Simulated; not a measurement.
# Zn-Ir-Ir-Zn stack of (111) layers: electron–phonon coupling and resistivity, part 2 of 2

Each step names its level of theory.

So far, coupling constant λ: step 5 (coupling and resistivity: q 2×2×1, k 8×8×1, scattering 12×12×1, PBEsol) 0.352; step 6 (electron–phonon run: q 3×3×1, k 9×9×1, scattering 18×18×1, PBEsol) 0.336; step 8 (coupling and resistivity: D3(BJ) dispersion, PBEsol D3(BJ)) 0.338. Also log mean phonon energy ħω_log (meV): step 5 14.8; step 6 15.8; step 8 15.0.

In doubt: the program doubts the meshes or the phonons of the coupling sums (step 5), which bears on λ, Tc and transport values.

**9. Coupling and resistivity: scattering mesh 24×24×1**

The next rung changes the scattering mesh, which samples the Fermi surface.

This step: DFT PBEsol, scalar-relativistic, plane waves, PAW; PAW set soft_1.

input.yaml reads:

```yaml
crystal:
  lattice:
    - [2.6782209133, 2.8473e-06, 0.0]
    - [-1.3391129225, 2.3194059242, 0.0]
    - [0.0, 0.0, 37.1021539564]
  atoms:
    - { symbol: Zn, position: [0.0, 0.0, 0.1494091271] }
    - { symbol: Ir, position: [0.3333333333, 0.6666666667, 0.208098744] }
    - { symbol: Ir, position: [0.6666666667, 0.3333333333, 0.2676439857] }
    - { symbol: Zn, position: [0.0, 0.0, 0.3263336026] }
  periodic: [true, true, false]
kpoints:
  mp_grid: { grid: [9, 9, 1] }
hamiltonian:
  xc: pbesol
  pseudopotentials: { kind: paw, paw: { folder: soft_1 }, xc_functional: pbe }
scf:
  occupations: { method: methfessel_paxton, width: 0.2 }
output:
  eigenvalues: true
phonons:
  method: dfpt
  qmesh: [3, 3, 1]
  temperatures: { t_max: 1000, t_step: 50 }
  qpath:
    path:
      - [0.0, 0.0, 0.0]
      - [0.5, 0.0, 0.0]
      - [0.33333333, 0.33333333, 0.0]
      - [0.0, 0.0, 0.0]
    npoints: 10
  electrical_resistivity:
    mesh: [24, 24, 1]
    temperatures: [20.0, 50.0, 77.0, 100.0, 150.0, 200.0, 300.0, 400.0, 600.0, 800.0]
  superconductivity: { mesh: [24, 24, 1] }
```

Run with:

```
$ dft run input.yaml --threads 4 --pin off --max-ram 12288MiB --backend cpu --events-out ev --progress --plain --runs-dir out
```

The job ended after 10 min (4 threads of Arm Neoverse V1, shared host; peak memory 2.8 GiB; 40 min of CPU time).

Numbers from this step:

- zero point energy: 0.09994 eV/cell
- share of imaginary modes in the plain interpolation between solved wavevectors: 0
- highest frequency, solved or plainly interpolated: 207.2 cm⁻¹
- sheet resistance 300K: 113.7 Ω/square, mean in the plane
- resistivity at 300 K: 42.2 μΩ cm, mean of the axes, of the whole cell with its vacuum
- coupling constant λ: 0.3266
- density of states at the Fermi level: 1.05 states/eV a spin and cell
- log mean phonon energy ħω_log: 15.72 meV
- transport coupling constant λ_tr: 0.3487, 0.3487, 0 (xx, yy, zz)
- Drude plasma energy: 3.115, 3.115, 0 eV (xx, yy, zz), of the whole cell with its vacuum
- second-moment phonon energy ħω₂: 17.10 meV

Of the whole cell with its vacuum, so only the sheet resistance is a property of the layer; the means are those of the plane. Resistivity, by row:

| T (K) | ρ_xx (μΩ cm) | ρ_yy | ρ_zz | ρ by Ziman's lowest order, mean | ρ by relaxation times, mean | within 2 % of the coarser mesh |
| --- | --- | --- | --- | --- | --- | --- |
| 20 | 0.03211 | 0.03211 | - | 0.06523 | 0.04509 | yes |
| 50 | 1.814 | 1.814 | - | 2.481 | 1.833 | yes |
| 77 | 5.762 | 5.762 | - | 6.657 | 5.55 | yes |
| 100 | 9.674 | 9.674 | - | 10.54 | 9.157 | yes |
| 150 | 18.13 | 18.13 | - | 18.97 | 16.94 | yes |
| 200 | 26.3 | 26.3 | - | 27.24 | 24.48 | yes |
| 300 | 42.2 | 42.2 | - | 43.52 | 39.19 | no |
| 400 | 57.86 | 57.86 | - | 59.67 | 53.66 | no |
| 600 | 89.05 | 89.05 | - | 92.17 | 82.44 | no |
| 800 | 120.2 | 120.2 | - | 125.2 | 111.2 | no |

The run reports squared frequencies that differ by up to 55 % between the solve mesh and the fine mesh. Some states were left unconverged by the eigensolver. By its own test the run is not converged in the mesh. λ = 0.327 and 114 Ω per square at 300 K, against 0.336 and 111 in the run with q 3×3×1, k 9×9×1, scattering 18×18×1 (-2.9 % and +2.2 %).

**10. Coupling and resistivity: q 3×3×1, k 12×12×1, scattering 24×24×1**

The next rung changes the k mesh of the density and its response.

Changes to input.yaml since step 9:

```diff
@@ -12,3 +12,3 @@
 kpoints:
-  mp_grid: { grid: [9, 9, 1] }
+  mp_grid: { grid: [12, 12, 1] }
 hamiltonian:
```

The mesh is denser.

The job ended after 16 min (4 threads; peak memory 2.8 GiB; 62 min of CPU time).

Numbers from this step:

| Quantity | Value |
| --- | --- |
| zero point energy | 0.1021 eV/cell |
| highest frequency, solved or plainly interpolated | 211.1 cm⁻¹ |
| sheet resistance 300K | 113.5 Ω/square, mean in the plane |
| resistivity at 300 K | 42.11 μΩ cm, mean of the axes, of the whole cell with its vacuum |
| coupling constant λ | 0.326 |
| density of states at the Fermi level | 1.055 states/eV a spin and cell |
| log mean phonon energy ħω_log | 15.8 meV |
| transport coupling constant λ_tr | 0.3493, 0.3493, 0 (xx, yy, zz) |
| Drude plasma energy | 3.126, 3.126, 0 eV (xx, yy, zz), of the whole cell with its vacuum |
| second-moment phonon energy ħω₂ | 17.17 meV |

Solved on the 3×3×1 mesh alone; all other wavevectors are interpolated. The phonon branches at the labelled points (cm⁻¹):

| point | branch 1 | branch 2 | branch 3 | branch 4 | branch 9 | branch 10 | branch 11 | branch 12 |
| --- | --- | --- | --- | --- | --- | --- | --- | --- |
| Γ | 0 | 0 | 0 | 65 | 103 | 124 | 172 | 187 |
| halfway | 75 | 92 | 99 | 108 | 157 | 174 | 179 | 190 |
| M | 85 | 105 | 116 | 117 | 190 | 192 | 208 | 211 |
| halfway | 89 | 102 | 110 | 129 | 183 | 184 | 188 | 201 |
| K | 94 | 94 | 107 | 133 | 162 | 169 | 169 | 190 |
| halfway | 81 | 104 | 106 | 110 | 160 | 175 | 187 | 190 |
| Γ | 0 | 0 | 0 | 65 | 103 | 124 | 172 | 187 |

By its own test the run is not converged in the mesh. λ = 0.326 and 114 Ω per square at 300 K, against 0.336 and 111 in the run with q 3×3×1, k 9×9×1, scattering 18×18×1 (-3.1 % and +2.0 %).

**11. Cost and result by level**

Times are for 4 threads of Arm Neoverse V1, shared host. Results by setting:

| no. | run | sheet resistance 300K (Ω/square, mean in the plane) | coupling constant λ | log mean phonon energy ħω_log (meV) | time | memory (GiB) |
| --- | --- | --- | --- | --- | --- | --- |
| 1 | q 2×2×1, k 8×8×1, scattering 12×12×1 | 112.9 | 0.3516 | 14.79 | 4 min | 1.9 |
| 2 | q 3×3×1, k 9×9×1, scattering 18×18×1 | 111.3 | 0.3363 | 15.82 | 10 min | 2.8 |
| 3 | q 3×3×1, k 9×9×1, scattering 24×24×1 | 113.7 | 0.3266 | 15.72 | 10 min | 2.8 |
| 4 | q 3×3×1, k 12×12×1, scattering 24×24×1 | 113.5 | 0.326 | 15.8 | 16 min | 2.8 |

The runs together, line α²F. The Eliashberg function α²F, α²F by phonon energy; read off at these points:

| phonon energy (meV) | q 2×2×1, k 8×8×1, scattering 12×12×1 | q 3×3×1, k 9×9×1, scattering 18×18×1 | q 3×3×1, k 9×9×1, scattering 24×24×1 | q 3×3×1, k 12×12×1, scattering 24×24×1 |
| --- | --- | --- | --- | --- |
| 1.0 | 0.00163 | 4.2e-5 | 1.0e-4 | 1.0e-4 |
| 2.0 | 0.00278 | 3.5e-4 | 4.4e-4 | 4.4e-4 |
| 3.0 | 0.00418 | 0.00118 | 0.00127 | 0.00126 |
| 4.0 | 0.00692 | 0.00206 | 0.00213 | 0.00213 |
| 5.0 | 0.00887 | 0.00314 | 0.00295 | 0.00284 |
| 6.0 | 0.0130 | 0.00447 | 0.00394 | 0.00383 |
| 7.0 | 0.0189 | 0.00564 | 0.00575 | 0.00553 |
| 8.0 | 0.0290 | 0.00947 | 0.00984 | 0.0101 |
| 9.0 | 0.0451 | 0.0169 | 0.0156 | 0.0149 |
| 10.0 | 0.149 | 0.0571 | 0.0659 | 0.0652 |
| 11.0 | 0.0990 | 0.0904 | 0.0884 | 0.0903 |
| 12.0 | 0.0767 | 0.100 | 0.100 | 0.0971 |
| 13.0 | 0.0559 | 0.0837 | 0.0862 | 0.0859 |
| 14.0 | 0.109 | 0.448 | 0.398 | 0.317 |
| 14.2 | 0.128 | 0.640 | 0.634 | 0.614 |
| 14.6 | 0.282 | 0.316 | 0.341 | 0.374 |
| 15.0 | 0.225 | 0.174 | 0.156 | 0.186 |
| 16.0 | 0.157 | 0.171 | 0.173 | 0.145 |
| 17.0 | 0.235 | 0.254 | 0.252 | 0.233 |
| 17.3 | 0.192 | 0.272 | 0.280 | 0.284 |
| 18.0 | 0.247 | 0.215 | 0.215 | 0.213 |
| 18.1 | 0.262 | 0.226 | 0.241 | 0.234 |
| 19.0 | 0.150 | 0.117 | 0.0995 | 0.102 |
| 20.0 | 0.150 | 0.162 | 0.155 | 0.162 |
| 21.0 | 0.157 | 0.130 | 0.135 | 0.146 |
| 22.0 | 0.0685 | 0.219 | 0.211 | 0.226 |
| 23.0 | 0.202 | 0.169 | 0.173 | 0.161 |
| 23.2 | 0.460 | 0.140 | 0.139 | 0.131 |
| 24.0 | 0.231 | 0.117 | 0.109 | 0.100 |
| 24.5 | 0.382 | 0.124 | 0.114 | 0.121 |
| 25.0 | 0.284 | 0.163 | 0.153 | 0.157 |
| 25.5 | 0.121 | 0.314 | 0.254 | 0.218 |
| 26.0 | 0.0920 | - | - | - |

**12. The variants together**

Series, by row:

| run | change | level of theory | method | q mesh or supercell | k mesh | scattering mesh | smearing | N(E_F) (states/eV/spin) | lambda | omega_log (meV) | rho 300 K, whole cell (μΩ cm) | core-minutes | wall (s) |
| --- | --- | --- | --- | --- | --- | --- | --- | --- | --- | --- | --- | --- | --- |
| a | - | PBEsol, scalar-relativistic, PAW; PAW set soft_1 | dfpt | 2x2x1 | 8x8x1 | 12x12x1 | methfessel_paxton 0.2 | 1.12 | 0.3516 | 14.79 | 41.9 | 15 | 240 |
| b | - | PBEsol, scalar-relativistic, PAW; PAW set soft_1 | dfpt | 3x3x1 | 9x9x1 | 18x18x1 | methfessel_paxton 0.2 | 1.062 | 0.3363 | 15.82 | 41.29 | 40 | 620 |
| w0 | D3(BJ) dispersion | PBEsol+D3(BJ), scalar-relativistic, PAW; PAW set soft_1 | dfpt | 2x2x1 | 8x8x1 | 12x12x1 | methfessel_paxton 0.2 | 1.089 | 0.3376 | 15.04 | 38.89 | 15 | 240 |
| bf | scattering mesh 24×24×1 | PBEsol, scalar-relativistic, PAW; PAW set soft_1 | dfpt | 3x3x1 | 9x9x1 | 24x24x1 | methfessel_paxton 0.2 | 1.05 | 0.3266 | 15.72 | 42.2 | 40 | 620 |
| c | - | PBEsol, scalar-relativistic, PAW; PAW set soft_1 | dfpt | 3x3x1 | 12x12x1 | 24x24x1 | methfessel_paxton 0.2 | 1.055 | 0.326 | 15.8 | 42.11 | 62 | 960 |

**13. What came out**

| Property | Result |
| --- | --- |
| run | PBEsol, q 3×3×1, k 12×12×1, scattering 24×24×1 |
| coupling constant λ | 0.326 |
| log mean phonon energy ħω_log | 15.8 meV |
| states at the Fermi level | 1.05 states/eV/spin/cell |
| sheet resistance at 300 K | 114 Ω per square |
| change between its two finest scattering meshes | λ 3 %, resistivity at 300 K 4 % |
| time of that run | 16 min |

**Reading.** On the last rung that gave a resistivity at the base settings (q 3×3×1, k 12×12×1, scattering 24×24×1), Zn-Ir-Ir-Zn stack of (111) layers has λ = 0.33 and a phonon-limited sheet resistance of 114 Ω per square at 300 K. Across the runs of step 11 the sheet resistance 300K runs from 111 Ω/square, mean in the plane (q 3×3×1, k 9×9×1, scattering 18×18×1) to 114 Ω/square, mean in the plane (q 3×3×1, k 9×9×1, scattering 24×24×1), while the wall time spans a factor of 4.0. The coupling is weak (λ = 0.33), so phonons raise the electrons' mass at the Fermi surface by about 33 %. Values of ρ(T) under 50 K rest on the softest modes, mostly interpolated ones, and are the least sure of the table. The high-temperature form ρ = 2π k_B T λ_tr/(ħ ε₀ ω_p²) gives 43.2 μΩ cm along x at 300 K, against 42.1 from the Boltzmann equation. By their share in the modes' patterns, Ir atoms take 59 % of λ. The three lowest branches give 34 % of λ. By the run's own test, which takes the component that moves most, the resistivity at 300 K moves by 4 % between its two finest scattering meshes; this does not test the q and k meshes. In the run quoted no mode is imaginary at the wavevectors of the 3×3×1 mesh; wavevectors off that mesh are interpolated. On the same meshes, D3(BJ) dispersion moves λ from 0.352 to 0.338 and the resistivity at 300 K from 41.9 to 38.9 μΩ cm. Only scattering by harmonic phonons counts; impurities, grain boundaries and thermal expansion are left out. The resistivity belongs to the whole cell, vacuum included; the sheet resistance is the quantity that does not depend on the vacuum. Spin–orbit coupling, left out here, matters for Ir. The PAW files were made for PBE; under other functionals the run regenerates their frozen core. With a dispersion correction, this version's phonons hold the C6 weights fixed as the atoms move. The c of the given cell is the typed one; the program laid its own vacuum and ran the layer in a cell 37.1 Å high. The structure was built by hand as an ordered model, and its stability against other phases was not tested.

[Logs are printed without paths, hosts, clocks, repeated set-up lines and the standing remarks that a program may print on its own settings, such as how far it seeks lower states.]

[Hosts, paths, dates, database ids (printed as entryN), source tags and the programs' standing remarks are cut or masked in the printed files.]
